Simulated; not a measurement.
# The stack of 1T-GeClI under 1T-ZrS2, shifted by a third of the diagonal between two gates, part 3 of 4

How do the bands of the stack of 1T-GeClI under 1T-ZrS2, shifted by a third of the diagonal follow a displacement field between two gates?

Plane-wave DFT, PBEsol-D3(BJ), built-in PAW (the session's first sound run).

So far, gap along the path (eV): step 3 (gated layer, displacement field 0) 1.05; step 4 (displacement field 0.543 V/nm) 1.10; step 5 (displacement field 1.09 V/nm) 1.15.

**6. Gated layer, displacement field 2.17 V/nm**

Contents of input.yaml:

```yaml
crystal:
  lattice:
    - [3.7340625093, 0.0, 0.0]
    - [-1.8670312546, 3.2337929923, 0.0]
    - [0.0, 0.0, 47.5169161801]
  atoms:
    - { symbol: I, position: [0.6666666667, 0.3333333333, 0.4051188829] }
    - { symbol: Ge, position: [0.0, 0.0, 0.4458157645] }
    - { symbol: Cl, position: [0.3333333333, 0.6666666667, 0.4772357788] }
    - { symbol: S, position: [0.0, 0.0, 0.5362949706] }
    - { symbol: Zr, position: [0.3333333333, 0.6666666667, 0.565531705] }
    - { symbol: S, position: [0.6666666667, 0.3333333333, 0.5948811171] }
  periodic: [true, true, false]
  symmetry: { detect: true }
kpoints:
  mp_grid: { grid: [24, 24, 1] }
  band_path:
    path: [[0, 0, 0], [0.5, 0, 0], [0.33333333, 0.33333333, 0], [0, 0, 0]]
    npoints: 16
hamiltonian:
  xc: pbesol
  dispersion: d3bj
scf:
  occupations: { method: fermi_dirac, width: 0.05 }
  convergence: { dr2_threshold: 1.0e-10 }
output:
  forces: true
  eigenvalues: true
  dos: { projected: true, e_range: [-3, 3], de: 0.01 }
  write_potential: true
  write_density: true
  volumetric_format: npy
  elf: true
external_charges:
  - { charge: 0, barrier: 10, axis: 3, height: 31.267, sigma: 0.25 }
  - { charge: -0.01449, axis: 3, height: 32.767, sigma: 0.5 }
  - { charge: 0, barrier: 10, axis: 3, height: 16.25, sigma: 0.25 }
  - { charge: 0.01449, axis: 3, height: 14.75, sigma: 0.5 }
```

Launch:

```
$ dft run input.yaml --threads 4 --pin off --max-ram 6144MiB --backend cpu --events-out ev --progress --plain --runs-dir out
```

Numbers of over 12 decimals in the logs are rounded to 6 here.

Output:

```text
[...]
Crystal: 6 atoms, lattice volume = 573.776 Å³
Basis set: ecut = 420 eV, 11307 PW (Γ), exchange–correlation on 50×50×640 points (8 copies of the dense FFT grid, shifted against one another)
Bands: 38, of which v1, the nominal top of the filled ones, is band 31 counted from 1 (30 counted from 0)
Symmetry: 6 space group operations
[...]
k-points: 61 of 576 (time reversal used)
[...]
--- Band table (eV; the first three rows and the last of 61) ---
  k-point 0: bands = [... 27 lower, -6.0863, -6.0321, -5.9559, -5.9559, -4.2941, -4.2941, -3.2193, -2.9110, ... 3 higher]
  k-point 1: bands = [... 27 lower, -6.1135, -6.0898, -6.0124, -5.9275, -4.2586, -4.2255, -3.1766, -2.8373, ... 3 higher]
  k-point 2: bands = [... 27 lower, -6.4027, -6.1915, -6.1540, -5.8657, -4.1999, -4.0482, -3.0915, -2.7244, ... 3 higher]
  k-point 60: bands = [... 27 lower, -7.7038, -7.5307, -7.2802, -6.6221, -3.7422, -2.8950, -2.7489, -2.7402, ... 3 higher]
[key lines of the parts left out:]
SCF converged after 15 iterations
Free energy (F): -18652.335347 eV
Fermi energy:    -5.185590 eV
```

The job ended after 1.8 min (4 threads of AMD EPYC 7R43, shared host; peak memory 1.7 GiB; 7.1 min of CPU time).

The density of states has structure finer than the step of the table below, so its rows give means over 0.1 eV, whole bins alone (the curve runs from -3 to 2.59 eV). Peaks (eV: height): -2.92: 10.3, -2.74: 9.80, -2.64: 11.2, -2.47: 9.59, 2.28: 8.65, 2.40: 9.32, 2.50: 14.5.

The density of states by energy, zero at the Fermi level of the run, which the smearing sets inside the gap; means over each step:

```
energy (eV)  density of states (states/eV a cell)
       -2.9                                  5.65
       -2.8                                  3.52
       -2.7                                  5.74
       -2.6                                  6.21
       -2.5                                  6.50
       -2.4                                  5.24
       -2.3                                  3.27
       -2.2                                  3.19
       -2.1                                  3.25
       -2.0                                  5.02
       -1.9                                  5.77
       -1.8                                  6.00
       -1.7                                  4.04
       -1.6                                  4.29
       -1.5                                  4.01
       -1.4                                  5.91
       -1.3                                  4.48
       -1.2                                  4.33
       -1.1                                  4.20
       -1.0                                  5.04
       -0.9                                  3.55
       -0.8                                  1.54
       -0.7                                  2.55
       -0.6                                 0.131
       -0.5                                     0
       -0.4                                     0
       -0.3                                     0
       -0.2                                     0
       -0.1                                     0
        0.0                                     0
        0.1                                     0
        0.2                                     0
        0.3                                     0
        0.4                                     0
        0.5                                     0
        0.6                                 0.447
        0.7                                  1.54
        0.8                                  1.76
        0.9                                  2.25
        1.0                                  3.43
        1.1                                  2.70
        1.2                                  2.72
        1.3                                  2.70
        1.4                                  3.58
        1.5                                  1.64
        1.6                                 0.654
        1.7                                 0.877
        1.8                                  1.04
        1.9                                  1.35
        2.0                                  2.10
        2.1                                  4.88
        2.2                                  5.93
        2.3                                  6.84
        2.4                                  7.00
        2.5                                  11.2
```

The gap, the smaller of path and mesh, is 1.250 eV.

**7. Gated layer, displacement field 4.34 V/nm**

input.yaml: that of step 6 with these lines changed.

```diff
@@ -35,4 +35,4 @@
   - { charge: 0, barrier: 10, axis: 3, height: 31.267, sigma: 0.25 }
-  - { charge: -0.01449, axis: 3, height: 32.767, sigma: 0.5 }
+  - { charge: -0.02898, axis: 3, height: 32.767, sigma: 0.5 }
   - { charge: 0, barrier: 10, axis: 3, height: 16.25, sigma: 0.25 }
-  - { charge: 0.01449, axis: 3, height: 14.75, sigma: 0.5 }
+  - { charge: 0.02898, axis: 3, height: 14.75, sigma: 0.5 }
```

Output:

```text
[...]
Crystal: 6 atoms, lattice volume = 573.776 Å³
Basis set: ecut = 420 eV, 11307 PW (Γ), exchange–correlation on 50×50×640 points (8 copies of the dense FFT grid, shifted against one another)
Bands: 38, of which v1, the nominal top of the filled ones, is band 31 counted from 1 (30 counted from 0)
Symmetry: 6 space group operations
[...]
k-points: 61 of 576 (time reversal used)
[...]
--- Band table (eV; the first three rows and the last of 61) ---
  k-point 0: bands = [... 27 lower, -6.2648, -6.0461, -5.8635, -5.8635, -4.2025, -4.2025, -3.2610, -2.9430, ... 3 higher]
  k-point 1: bands = [... 27 lower, -6.2917, -6.0298, -5.9491, -5.9202, -4.1671, -4.1340, -3.1916, -2.8955, ... 3 higher]
  k-point 2: bands = [... 27 lower, -6.3681, -6.3218, -6.0633, -5.9172, -4.1085, -3.9566, -3.0830, -2.8034, ... 3 higher]
  k-point 60: bands = [... 27 lower, -7.6620, -7.4136, -7.1964, -6.7579, -3.6595, -3.0515, -2.6754, -2.6528, ... 3 higher]
[key lines of the parts left out:]
SCF converged after 15 iterations
Free energy (F): -18652.285690 eV
Fermi energy:    -5.160100 eV
```

Wall time 2 min (4 threads); peak memory 1.7 GiB.

Running mean over a fixed 2.5 Å (it still follows the layers) of the planar mean; beyond a gate it holds the 10 eV model barrier. The electron's electrostatic potential energy less the Fermi level by z:

```
z (Å)  electron's electrostatic potential energy less the Fermi level (eV)
    4                                                                 12.9
    5                                                                 12.9
    6                                                                 12.9
    7                                                                 12.9
    8                                                                 12.9
    9                                                                 12.9
   10                                                                 12.9
   11                                                                 12.9
   12                                                                 12.9
   13                                                                 12.9
   14                                                                 13.0
   15                                                                 12.7
   16                                                                 9.44
   17                                                                 5.47
   18                                                                 1.12
   19                                                                -1.68
   20                                                                -3.87
   21                                                                -4.49
   22                                                                -4.95
   23                                                                -1.02
   24                                                                 1.21
   25                                                               -0.975
   26                                                                -7.15
   27                                                                -8.57
   28                                                                -5.54
   29                                                                0.708
   30                                                                 5.59
   31                                                                 10.5
   32                                                                 14.9
   33                                                                 17.3
   34                                                                 17.4
   35                                                                 17.4
   36                                                                 17.4
   37                                                                 17.4
   38                                                                 17.4
   39                                                                 17.4
   40                                                                 17.4
   41                                                                 17.4
   42                                                                 17.4
   43                                                                 17.4
```

The gap, the smaller of path and mesh, is 1.376 eV.

**8. The series together**

This step: plane-wave DFT, PBEsol-D3(BJ), built-in PAW; response to a displacement field between two gates.

The potential behind each gate is read from every run and counted from the uncharged case.

This step gave:

```yaml
electrostatic_distance_between_the_gates: 8.143 Å
geometric_distance_between_the_gates: 18.02 Å
```

Electron's potential behind the upper gate less behind the lower, less the value without field. The step of the electron's potential energy between the gates by displacement field D/eps0:

```
displacement field D/eps0 (V/nm)  step of the electron's potential energy between the gates (eV)
                            0.00                                                               0
                            0.54                                                           0.441
                            1.09                                                           0.883
                            2.17                                                            1.77
                            4.34                                                            3.54
```

The smaller of the gaps on the path and on the k-mesh, counted as 0 under 0.03 eV. The gap by displacement field D/eps0:

```
displacement field D/eps0 (V/nm)  gap (eV)
                            0.00      1.05
                            0.54      1.10
                            1.09      1.15
                            2.17      1.25
                            4.34      1.38
```

By hand: 4.34 V/nm over the 18.02 Å between the sheets would give 7.82 V in vacuum; the run has 3.54 V, as over 8.14 Å.

**9. Varying the input**

This step: plane-wave DFT, PBEsol-D3(BJ), built-in PAW, but for the change named below.

A run with a changed input: it repeats the earlier run at 0.543 V/nm with hamiltonian.pseudopotentials to kind: nc, accuracy: standard.

input.yaml, the sections that differ from step 7:

```yaml
hamiltonian:
  xc: pbesol
  dispersion: d3bj
  pseudopotentials: { kind: nc, accuracy: standard }
output:
  forces: true
  eigenvalues: true
  write_potential: true
  write_density: true
  volumetric_format: npy
external_charges:
  - { charge: 0, barrier: 10, axis: 3, height: 31.267, sigma: 0.25 }
  - { charge: -0.003623, axis: 3, height: 32.767, sigma: 0.5 }
  - { charge: 0, barrier: 10, axis: 3, height: 16.25, sigma: 0.25 }
  - { charge: 0.003623, axis: 3, height: 14.75, sigma: 0.5 }
# crystal, kpoints, scf: as in step 7
```

Output:

```text
[...]
Crystal: 6 atoms, lattice volume = 573.776 Å³
Basis set: ecut = 1061.244064 eV, 44917 PW (Γ), exchange–correlation on 80×80×1024 points (8 copies of the dense FFT grid, shifted against one another)
Bands: 32, of which v1, the nominal top of the filled ones, is band 26 counted from 1 (25 counted from 0)
Symmetry: 6 space group operations
[...]
k-points: 61 of 576 (time reversal used)
[...]
SCF iter   1: F=—  HF=-5209.645284 eV  |F-HF|=—  |Δ(HF+E_count)|=         —  Δρ=1.85e-2  dr2=3.76e0  ethr=3.10e-3  ⟨swp⟩=21.7  Hψ=19792  notcnv=0  defer=1
[...]
SCF iter  16: F=-5208.601263 eV  HF=-5208.601263 eV  |F-HF|=1.89e-10  |Δ(HF+E_count)|=  4.37e-11  Δρ=3.13e-8  dr2=2.21e-11  ethr=1.00e-12  ⟨swp⟩=26.8  Hψ=21294  notcnv=0
SCF 1 converged in 16 iterations: F = -5208.601263 eV  dr2 = 2.21e-11
[...]
WARN: The output density's exchange-correlation potential varies sharply where the density is thin. Do not read a vacuum level from v_tot or v_xc, or from such a field of the output density. On a cell that repeats whose density bears no net charge and no dipole along the vacuum's axis use v_es (v_loc + v_h of the components); under efield.dipole_correction with no amplitude use v_es + v_field, which holds any externa [...]
SCF converged after 16 iterations
Free energy (F): -5208.601263 eV
[...]
Internal energy: -5208.601260 eV  (E = F + TS)
E sigma→0 (E₀):  -5208.601261 eV
Entropy (-TS):   -0.000002 eV (-0.000 meV/atom)
Fermi energy:    -5.182930 eV
[...]
--- Forces (eV/Å), atoms and charges each counted from 1 ---
  atom   1  I      0.00000000     0.00000000     0.04081537
  atom   2  Ge     0.00000000     0.00000000     0.01553577
  atom   3  Cl     0.00000000    -0.00000000    -0.01093013
  atom   4  S      0.00000000     0.00000000    -0.02058937
  atom   5  Zr    -0.00000000     0.00000000     0.02184066
  atom   6  S      0.00000000    -0.00000000    -0.01925078
  external charge   1     0.00000000     0.00000000     0.01835665
  external charge   2     0.00000000     0.00000000    -0.00009855
  external charge   3     0.00000000     0.00000000    -0.04577793
  external charge   4     0.00000000     0.00000000     0.00009779
  max |Σ_I F_I| component, the external charges' with the atoms': 5.09e-7 eV/Å
--- Band table (eV; the first three rows and the last of 61) ---
  k-point 0: bands = [... 22 lower, -6.0253, -6.0007, -5.9558, -5.9558, -4.3656, -4.3656, -3.2544, -2.8333, ... 2 higher]
  k-point 1: bands = [... 22 lower, -6.1447, -6.0823, -5.9827, -5.8618, -4.3299, -4.2969, -3.2212, -2.7502, ... 2 higher]
  k-point 2: bands = [... 22 lower, -6.4240, -6.2261, -6.0592, -5.7989, -4.2710, -4.1193, -3.1421, -2.6324, ... 2 higher]
  k-point 60: bands = [... 22 lower, -7.7457, -7.6234, -7.3450, -6.5190, -3.8089, -2.8177, -2.8085, -2.7785, ... 2 higher]
```

Wall time 6.5 min (4 threads); peak memory 3.8 GiB; 25 min of CPU time.

Numbers from this step:

```
gap along the path                                                                  : 1.100 eV
smallest direct gap along the path                                                  : 1.527 eV
gap, the smaller of path and mesh                                                   : 1.100 eV
potential beyond the upper barrier and gate, less the barrier, from the Fermi level : 5.883 eV
```

(Part 3 of 4 ends here.)

[Logs are printed without paths, hosts, clocks, repeated set-up lines and the standing remarks that a program may print on its own settings, such as how far it seeks lower states.]

[Hosts, paths, dates, database ids (printed as entryN), source tags and the programs' standing remarks are cut or masked in the printed files.]

[Maps of the electrostatic potential energy from the program leave out the sawtooth potential of an applied field or a dipole correction, so their vacuum need not be flat; planar profiles and work functions include it.]
